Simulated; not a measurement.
## Simulated STM of W(100)-(3x1)-O, bridge site: cost of one run

Plane-wave DFT, PBE, built-in PAW; Tersoff-Hamann images. The cell holds 16 atoms.

Contents of input.yaml:

```yaml
crystal:
  lattice:
    - [9.48, 0.0, 0.0]
    - [0.0, 3.16, 0.0]
    - [0.0, 0.0, 25.0258534521]
  atoms:
    - { symbol: W, position: [1.7e-09, 0.0, 0.3396487563] }
    - { symbol: W, position: [0.3333333317, 0.0, 0.3396487563] }
    - { symbol: W, position: [0.6666666667, 0.0, 0.3396487563] }
[... 7 atom lines left out ...]
    - { symbol: W, position: [0.4999426671, 0.5, 0.5321857664] }
    - { symbol: W, position: [0.8333906663, 0.5, 0.5321857664] }
    - { symbol: W, position: [0.0155234212, 0.0, 0.592543767] }
    - { symbol: W, position: [0.3178099121, 0.0, 0.592543767] }
    - { symbol: W, position: [0.6666666667, 0.0, 0.5882285788] }
    - { symbol: O, position: [0.1666666667, 0.0, 0.644535767] }
kpoints:
  mp_grid: { grid: [8, 20, 1], shift: [0.5, 0.5, 0.0] }
hamiltonian:
  xc: pbe
scf:
  occupations: { method: fermi_dirac, width: 0.05 }
  convergence: { dr2_threshold: 1.0e-09 }
  n_extra_bands: 31
efield:
  axis: 3
  dipole_correction: true
  ramp_position: 0.97
  ramp_width: 0.06
output:
  band_densities: [{ e_range: [-1.0, 0] }, { e_range: [0, 1.0] }]
  write_potential: true
  write_density: true
  volumetric_format: npy
```

Launch:

```
$ dft run input.yaml --threads 4 --pin off --max-ram 6144MiB --backend cpu --events-out ev --progress --plain --runs-dir out
```

The cutoff in use is 420 eV. For reference, a run of the same kind (16 atoms, 6 k-points, 139 bands and 14,703 plane waves; 13 SCF cycles) took 26 s and 2.3 GiB on the same hardware.

Q: Estimate wall time and peak memory on 4 threads of Arm Neoverse V2, shared host.

A cutoff of 420 eV is a sphere of radius 10.5 Å⁻¹, so a cell of 750 Å³ holds about V·G³/6π² = 14,651 plane waves. At two electrons a band, the 216 electrons need 108 bands, and 31 more are carried. Symmetry cuts the 8×20×1 mesh from 160 to 40 points. The run has 40 k-points, 139 bands and 14,703 plane waves. Taking the work of a cycle as k-points × spins × bands × plane waves, that is 6.7 times the reference, or 2.9 min at the reference's 13 cycles. The run needed 12 SCF cycles, which makes it about 2.7 min. One copy of the wavefunctions takes 1.2 GiB at 16 bytes a coefficient, against 0.18 GiB in the reference; grids, projectors and work arrays come on top. Measured: about 3.3 min, with a peak of 5.2 GiB. The estimate holds within 25 %.

[Logs are printed without paths, hosts, clocks, repeated set-up lines and the standing remarks that a program may print on its own settings, such as how far it seeks lower states.]

[Hosts, paths, dates, database ids (printed as entryN), source tags and the programs' standing remarks are cut or masked in the printed files.]
